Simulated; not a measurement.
# Simulated STM of Cu(100)-c(2x2)-Te, hollow site, part 3 of 3

What would an STM show on Cu(100)-c(2x2)-Te, hollow site at several biases?

Plane-wave DFT, PBE, built-in PAW (the session's first sound run).

So far, work function, upper face (eV): step 2 (relaxing the slab) 4.42.

### 3. Band densities for the images (continued)

Level of this step: plane-wave DFT, PBE, built-in PAW; Tersoff-Hamann images.

Projected DOS per atom over height of the atomic layer and energy from the Fermi level. Layers: Cu2 Cu2 Cu2 Cu2 Te from below.

Values in states/eV, 22 rows by 5 columns, each cell a mean:
```
0.20 0.11 0.09 0.18 0.10
0.26 0.13 0.12 0.14 0.12
0.12 0.13 0.20 0.14 0.21
0.05 0.05 0.06 0.05 0.06
0.12 0.12 0.14 0.12 0.15
0.16 0.17 0.15 0.17 0.21
0.10 0.11 0.11 0.10 0.16
0.23 0.21 0.18 0.22 0.73
0.22 0.25 0.17 0.21 0.73
0.27 0.26 0.20 0.28 1.04
0.31 0.27 0.24 0.31 0.77
0.33 0.30 0.26 0.30 0.70
0.89 0.48 0.55 0.63 1.02
5.48 3.60 2.80 1.42 0.66
5.12 3.29 4.03 2.42 0.41
4.74 3.05 3.11 4.10 0.56
3.18 3.28 3.94 3.71 0.74
2.25 2.88 3.39 4.24 1.09
1.35 2.40 1.72 2.81 0.88
1.08 2.94 2.36 2.09 0.68
0.64 1.54 1.50 1.50 1.00
0.40 0.85 0.83 0.75 0.86
```
Columns: height of the atomic layer (Å) from 8.5 to 15.9; rows upwards: energy from the Fermi level (eV) from -4.97 to 3.92.

Band density in the ca plane at fractional y = 0.000, with atoms of Cu and Te within 0.2 Å of it.

Ten steps, logarithmic in the rise over the least value, from '0' (0.00 Å⁻³) to '9' (0.18 Å⁻³), each cell a mean:
```
11222222587532222368851223221100000000000000
12233322333322222344322344432100000000000000
12344422222223443222123444443100000000000000
13457842111225885211124433333210000000000000
23458942111226996210024333333210000000000000
12346632112224664211123444433110000000000000
12333322222223332232223445432100000000000000
11223222455422222356642234332100000000000000
11222222699532222369961122221000000000000000
```
Columns run along c (16.0 Å, from fractional 0.28 to 0.94 of the cell), rows up along a (3.6 Å). Atoms in or near the plane, at fractional coordinates: Cu at (0.35, 0.50), Cu at (0.42, 0.00), Cu at (0.50, 0.50), Cu at (0.57, 0.00), Te at (0.65, 0.50).

Band density in the ca plane at fractional y = 0.000, with atoms of Cu and Te within 0.2 Å of it.

Values in Å⁻³, 5 rows by 16 columns, each cell a mean:
```
0.01 0.01 0.01 0.10 0.02 0.01 0.04 0.12 0.01 0.02 0.01 0.00 0.00 0.00 0.00 0.00
0.01 0.05 0.02 0.01 0.01 0.06 0.01 0.01 0.03 0.03 0.01 0.00 0.00 0.00 0.00 0.00
0.01 0.17 0.05 0.01 0.02 0.26 0.01 0.01 0.02 0.02 0.01 0.00 0.00 0.00 0.00 0.00
0.01 0.02 0.01 0.01 0.01 0.02 0.01 0.01 0.03 0.03 0.01 0.00 0.00 0.00 0.00 0.00
0.00 0.01 0.01 0.18 0.02 0.01 0.06 0.23 0.01 0.01 0.00 0.00 0.00 0.00 0.00 0.00
```
Columns run along c (16.0 Å, from fractional 0.28 to 0.94 of the cell), rows up along a (3.6 Å). Atoms in or near the plane, at fractional coordinates: Cu at (0.35, 0.50), Cu at (0.42, 0.00), Cu at (0.50, 0.50), Cu at (0.57, 0.00), Te at (0.65, 0.50).

Band density in the ca plane at fractional y = 0.000, with atoms of Cu and Te within 0.2 Å of it.

Ten steps, logarithmic in the rise over the least value, from '0' (0.0 Å⁻³) to '9' (2.5 Å⁻³), each cell a mean:
```
00011111587411111247741111110000000000000000
00111111233211111123211222221000000000000000
01134421011112331111012222221100000000000000
01258841000114774100012222222100000000000000
01259951000114884100012212222100000000000000
01246731000113552100012222222100000000000000
01122211111111111111111233221000000000000000
00111111355311111235531122211000000000000000
00011111598411111259851111110000000000000000
```
Columns run along c (16.0 Å, from fractional 0.28 to 0.94 of the cell), rows up along a (3.6 Å). Atoms in or near the plane, at fractional coordinates: Cu at (0.35, 0.50), Cu at (0.42, 0.00), Cu at (0.50, 0.50), Cu at (0.57, 0.00), Te at (0.65, 0.50).

By hand: a state at energy E under a flat barrier decays with κ = 0.512 √(barrier in eV) Å⁻¹. For the window at +0.2 V the mean barrier is 4.44 − (+0.10) = 4.34 eV, so κ = 1.07 Å⁻¹ for states at the zone centre; the fit gives 1.17 Å⁻¹. It is larger, as for states with momentum along the surface, which decay faster.

Over the biases and setpoints the corrugation runs from 0.18 to 0.65 Å.

### 4. A changed input

A run with a changed input: it repeats the earlier run that gave the images with kpoints.mp_grid.grid from [16, 16, 1] to [4, 4, 1]; its output block differs too.

File input.yaml:

```yaml
crystal:
  lattice:
    - [3.61, 0.0, 0.0]
    - [0.0, 3.61, 0.0]
    - [0.0, 0.0, 24.4943208026]
  atoms:
    - { symbol: Cu, position: [0.0, 0.5, 0.3470192159] }
    - { symbol: Cu, position: [0.5, 0.0, 0.3470192159] }
    - { symbol: Cu, position: [0.0, 0.0, 0.4207097671] }
    - { symbol: Cu, position: [0.5, 0.5, 0.4207097671] }
    - { symbol: Cu, position: [0.0, 0.5, 0.4947554164] }
    - { symbol: Cu, position: [0.5, 0.0, 0.496485052] }
    - { symbol: Cu, position: [0.0, 0.0, 0.570986802] }
    - { symbol: Cu, position: [0.5, 0.5, 0.570986802] }
    - { symbol: Te, position: [0.5, 0.0, 0.6497147885] }
kpoints:
  mp_grid: { grid: [4, 4, 1] }
hamiltonian:
  xc: pbe
scf:
  occupations: { method: fermi_dirac, width: 0.05 }
  convergence: { dr2_threshold: 1.0e-09 }
  n_extra_bands: 20
efield:
  axis: 3
  dipole_correction: true
  ramp_position: 0.97
  ramp_width: 0.06
output:
  band_densities: [{ e_range: [-0.7, 0] }, { e_range: [0, 0.7] }]
  write_potential: true
  write_density: true
  volumetric_format: npy
```

Launch:

```console
> dft run input.yaml --threads 4 --pin off --max-ram 6144MiB --backend cpu --events-out ev --progress --plain --runs-dir out
```

Numbers of over 12 decimals in the logs are rounded to 6 here.

Output:

```text
[...]
Crystal: 9 atoms, lattice volume = 319.212 Å³
Basis set: ecut = 420 eV, 6185 PW (Γ)
Bands: 104, of which v1, the nominal top of the filled ones, is band 84 counted from 1 (83 counted from 0)
Symmetry: 8 space group operations
[...]
k-points: 6 of 16
[...]
SCF iter   1: F=—  HF=-59980.108025 eV  |F-HF|=—  |Δ(HF+E_count)|=         —  Δρ=3.80e-3  dr2=7.40e-2  ethr=1.77e-3  p=0.036 e·Å  D=2.07e-2 V/Å  ΔV_dip=-0.51 eV  dr2_dipole=3.57e-3  V_vac-E_F(+/−)=4.05/4.56 eV  ⟨swp⟩=7.5  Hψ=2665  notcnv=0  defer=39
[...]
SCF iter  14: F=-59980.110106 eV  HF=-59980.110106 eV  |F-HF|=4.11e-9  |Δ(HF+E_count)|=   1.83e-8  Δρ=4.62e-7  dr2=6.84e-10  ethr=1.00e-12  p=0.013 e·Å  D=7.10e-3 V/Å  ΔV_dip=-0.17 eV  dr2_dipole=6.72e-14  V_vac-E_F(+/−)=4.40/4.57 eV  ⟨swp⟩=14.2  Hψ=2680  notcnv=0
SCF 1 converged in 14 iterations: F = -59980.110106 eV  dr2 = 6.84e-10
[...]
SCF converged after 14 iterations
Free energy (F): -59980.110106 eV
[...]
Internal energy: -59980.071451 eV  (E = F + TS)
E sigma→0 (E₀):  -59980.090779 eV
Entropy (-TS):   -0.038655 eV (-4.295 meV/atom)
Fermi energy:    3.219596 eV
Dipole field:    D = 0.007100 V/Å  (p = 0.012526 e·Å, saw-weighted, corrected)
Work function:   Φ+ = 4.3964 eV   Φ− = 4.5703 eV
[...]
--- Band table (eV; the first three rows and the last of 6) ---
  k-point 0: bands = [... 80 lower, 1.8925, 2.2813, 3.3300, 3.3300, 3.7744, 5.9783, 5.9783, 6.7638, ... 16 higher]
  k-point 1: bands = [... 80 lower, 1.8422, 1.8971, 2.7962, 3.1697, 3.8578, 4.7421, 5.0051, 6.7964, ... 16 higher]
  k-point 2: bands = [... 80 lower, 1.7476, 1.8600, 2.3278, 2.8087, 3.8807, 4.3170, 4.6960, 6.2913, ... 16 higher]
  k-point 5: bands = [... 80 lower, 1.9357, 2.7317, 2.7807, 2.7807, 3.0554, 3.0646, 3.2741, 3.2741, ... 16 higher]
--- Band densities, each state counted as filled ---
  window                                       electrons  max residual (eV)  cut levels
  e_range: [-0.7, 0]                            2.375000             2.5e-6           0
  e_range: [0, 0.7]                             1.875000             4.8e-4           0
```

It took 5.5 s on 4 threads of Intel Xeon Platinum 8375C at 2.90GHz (Ice Lake), shared host; peak memory 0.95 GiB.

| quantity | this run | earlier run | difference |
| --- | --- | --- | --- |
| work function, upper face (eV) | 4.396 | 4.439 | -0.043 |
| work function, lower face (eV) | 4.570 | 4.562 | 0.0082 |
| dipole along the normal (e·Å) | 0.01253 | 0.008833 | 0.0037 |
| decay constant at -0.7 V (Å⁻¹) | 1.189 | 1.199 | -0.010 |
| corrugation at -0.7 V, setpoint from 3 Å (Å) | 0.7781 | 0.4831 | 0.30 |
| decay constant at +0.7 V (Å⁻¹) | 1.108 | 1.167 | -0.058 |
| corrugation at +0.7 V, setpoint from 3 Å (Å) | 0.4813 | 0.6491 | -0.17 |

What moves beyond 0.01 in its unit (for the dipole 0.5 % and 5e-5 e·Å, for corrugations under 0.1 Å a tenth of their size): dipole along the normal (+0.00369 e·Å), corrugation at -0.7 V, setpoint from 3 Å (+0.295 Å), corrugation at +0.7 V, setpoint from 3 Å (-0.168 Å), decay constant at +0.7 V (-0.058 Å⁻¹) and work function, upper face (-0.043 eV), among others.

The change shows in the results, which are not taken further.

### 5. The same run with other settings

This step: plane-wave DFT, PBE, built-in PAW; Tersoff-Hamann images, but for the change named below.

Another changed input: it repeats the earlier run that gave the images with kpoints.mp_grid.grid from [16, 16, 1] to [13, 13, 1], scf.eigensolver.kind to davidson and hamiltonian.xc from pbe to revpbe; its output block differs too.

input.yaml: that of step 4 with these lines changed.

```diff
@@ -16,5 +16,5 @@
 kpoints:
-  mp_grid: { grid: [4, 4, 1] }
+  mp_grid: { grid: [13, 13, 1] }
 hamiltonian:
-  xc: pbe
+  xc: revpbe
 scf:
@@ -23,2 +23,3 @@
   n_extra_bands: 20
+  eigensolver: { kind: davidson }
 efield:
```

Output:

```text
[...]
Crystal: 9 atoms, lattice volume = 319.212 Å³
Basis set: ecut = 420 eV, 6185 PW (Γ)
Bands: 104, of which v1, the nominal top of the filled ones, is band 84 counted from 1 (83 counted from 0)
Symmetry: 8 space group operations
[...]
k-points: 28 of 169
[...]
SCF iter   1: F=—  HF=-60016.065216 eV  |F-HF|=—  |Δ(HF+E_count)|=         —  Δρ=3.92e-3  dr2=2.15e-1  ethr=1.77e-3  p=0.036 e·Å  D=2.07e-2 V/Å  ΔV_dip=-0.51 eV  dr2_dipole=9.41e-2  V_vac-E_F(+/−)=3.95/4.46 eV  ⟨swp⟩=13.4  Hψ=16874  notcnv=0  reapply=21
[...]
SCF iter   4: F=—  HF=-60016.054248 eV  |F-HF|=—  |Δ(HF+E_count)|=   2.52e-2  Δρ=2.13e-3  dr2=8.61e-3  ethr=6.10e-6  p=0.006 e·Å  D=3.53e-3 V/Å  ΔV_dip=-0.09 eV  dr2_dipole=2.64e-4  V_vac-E_F(+/−)=4.32/4.41 eV  ⟨swp⟩=3.1  Hψ=12378  notcnv=0  defer=1
eigensolver tolerance schedule: the retry pair's looser diagonalisation over-reported the residual by 0.19 of it (diagonalisation noise at 0.21 of the residual, at the tolerance the schedule requests for it); recorded, not acted on — ethr = c·dr2/N_el stays at c = 1.0e-1
SCF iter   5: F=—  HF=-60016.052294 eV  |F-HF|=—  |Δ(HF+E_count)|=   1.95e-3  Δρ=3.32e-4  dr2=2.54e-4  ethr=5.13e-6  p=0.005 e·Å  D=3.00e-3 V/Å  ΔV_dip=-0.07 eV  dr2_dipole=2.86e-7  V_vac-E_F(+/−)=4.33/4.40 eV  ⟨swp⟩=4.1  Hψ=6358  notcnv=0  defer=7
[...]
SCF iter  13: F=-60016.052174 eV  HF=-60016.052174 eV  |F-HF|=1.40e-9  |Δ(HF+E_count)|=   1.97e-8  Δρ=5.78e-7  dr2=9.51e-10  ethr=4.74e-12 (applied; sched 1.69e-12)  p=0.005 e·Å  D=2.78e-3 V/Å  ΔV_dip=-0.07 eV  dr2_dipole=1.78e-12  V_vac-E_F(+/−)=4.34/4.41 eV  ⟨swp⟩=2.8  Hψ=5346  notcnv=0  defer=1
SCF 1 converged in 13 iterations: F = -60016.052174 eV  dr2 = 9.51e-10
[...]
SCF converged after 13 iterations
Free energy (F): -60016.052174 eV
[...]
Internal energy: -60016.020555 eV  (E = F + TS)
E sigma→0 (E₀):  -60016.036365 eV
Entropy (-TS):   -0.031619 eV (-3.513 meV/atom)
Fermi energy:    3.332906 eV
Dipole field:    D = 0.002786 V/Å  (p = 0.004914 e·Å, saw-weighted, corrected)
Work function:   Φ+ = 4.3391 eV   Φ− = 4.4073 eV
[...]
--- Band table (eV; the first three rows and the last of 28) ---
  k-point 0: bands = [... 80 lower, 1.9269, 2.2851, 3.5236, 3.5236, 3.8455, 6.0417, 6.0417, 6.8894, ... 16 higher]
  k-point 1: bands = [... 80 lower, 1.9809, 2.2316, 3.1440, 3.5994, 3.9971, 5.5376, 6.1797, 6.9844, ... 16 higher]
  k-point 2: bands = [... 80 lower, 2.1025, 2.3373, 2.4466, 3.7836, 4.3802, 4.5081, 6.3219, 6.5690, ... 16 higher]
  k-point 27: bands = [... 80 lower, 1.9592, 2.5081, 2.6380, 2.8936, 3.1012, 3.2641, 3.3698, 3.7746, ... 16 higher]
--- Band densities, each state counted as filled ---
  window                                       electrons  max residual (eV)  cut levels
  e_range: [-0.7, 0]                            2.414201             1.7e-5           0
  e_range: [0, 0.7]                             2.355030             4.1e-4           0
```

Wall time 36 s (4 threads); peak memory 1.6 GiB.

| quantity | this run | earlier run | difference |
| --- | --- | --- | --- |
| work function, upper face (eV) | 4.339 | 4.439 | -0.10 |
| work function, lower face (eV) | 4.407 | 4.562 | -0.15 |
| dipole along the normal (e·Å) | 0.004914 | 0.008833 | -0.0039 |
| decay constant at -0.7 V (Å⁻¹) | 1.175 | 1.199 | -0.024 |
| corrugation at -0.7 V, setpoint from 3 Å (Å) | 0.5776 | 0.4831 | 0.095 |
| decay constant at +0.7 V (Å⁻¹) | 1.119 | 1.167 | -0.048 |
| corrugation at +0.7 V, setpoint from 3 Å (Å) | 0.6236 | 0.6491 | -0.026 |

What moves beyond 0.01 in its unit (for the dipole 0.5 % and 5e-5 e·Å, for corrugations under 0.1 Å a tenth of their size): dipole along the normal (-0.00392 e·Å), work function, lower face (-0.155 eV), work function, upper face (-0.1 eV), corrugation at -0.7 V, setpoint from 3 Å (+0.0945 Å) and decay constant at +0.7 V (-0.0478 Å⁻¹), among others.

The change shows in the results, which are not taken further.

### 6. What came out

```
work function                                                         : 4.44 eV
filled states, sample bias -0.2 V, setpoint the mean density at 3 Å   : corrugation 0.47 Å, highest over Te
filled states, sample bias -0.2 V, setpoint the mean density at 4.5 Å : corrugation 0.19 Å, highest over Te
filled states, sample bias -0.7 V, setpoint the mean density at 3 Å   : corrugation 0.48 Å, highest over Te
filled states, sample bias -0.7 V, setpoint the mean density at 4.5 Å : corrugation 0.19 Å, highest over Te
filled states, sample bias -1.5 V, setpoint the mean density at 3 Å   : corrugation 0.48 Å, highest over Te
filled states, sample bias -1.5 V, setpoint the mean density at 4.5 Å : corrugation 0.18 Å, highest over Te
empty states, sample bias +0.2 V, setpoint the mean density at 3 Å    : corrugation 0.57 Å, highest over Te
empty states, sample bias +0.2 V, setpoint the mean density at 4.5 Å  : corrugation 0.23 Å, highest over Te
empty states, sample bias +0.7 V, setpoint the mean density at 3 Å    : corrugation 0.65 Å, highest over Te
empty states, sample bias +0.7 V, setpoint the mean density at 4.5 Å  : corrugation 0.29 Å, highest over Te
empty states, sample bias +1.5 V, setpoint the mean density at 3 Å    : corrugation 0.52 Å, highest over Te
empty states, sample bias +1.5 V, setpoint the mean density at 4.5 Å  : corrugation 0.19 Å, highest over Te
```

In words: The bright spots lie over Te in the filled states and over Te in the empty states, with corrugations from 0.18 to 0.65 Å. Between 3 and 5 Å the density falls as exp(−2κz) with κ from 1.07 to 1.23 Å⁻¹, so the current drops by a factor of 8.4 to 12 per ångström. The Tersoff-Hamann model takes an s-wave tip and leaves out forces between tip and sample. The in-plane cell was held at the value typed in, not relaxed. Spin-orbit coupling is left out, which matters for the bands of elements this heavy.

[Logs are printed without paths, hosts, clocks, repeated set-up lines and the standing remarks that a program may print on its own settings, such as how far it seeks lower states.]

[Hosts, paths, dates, database ids (printed as entryN), source tags and the programs' standing remarks are cut or masked in the printed files.]
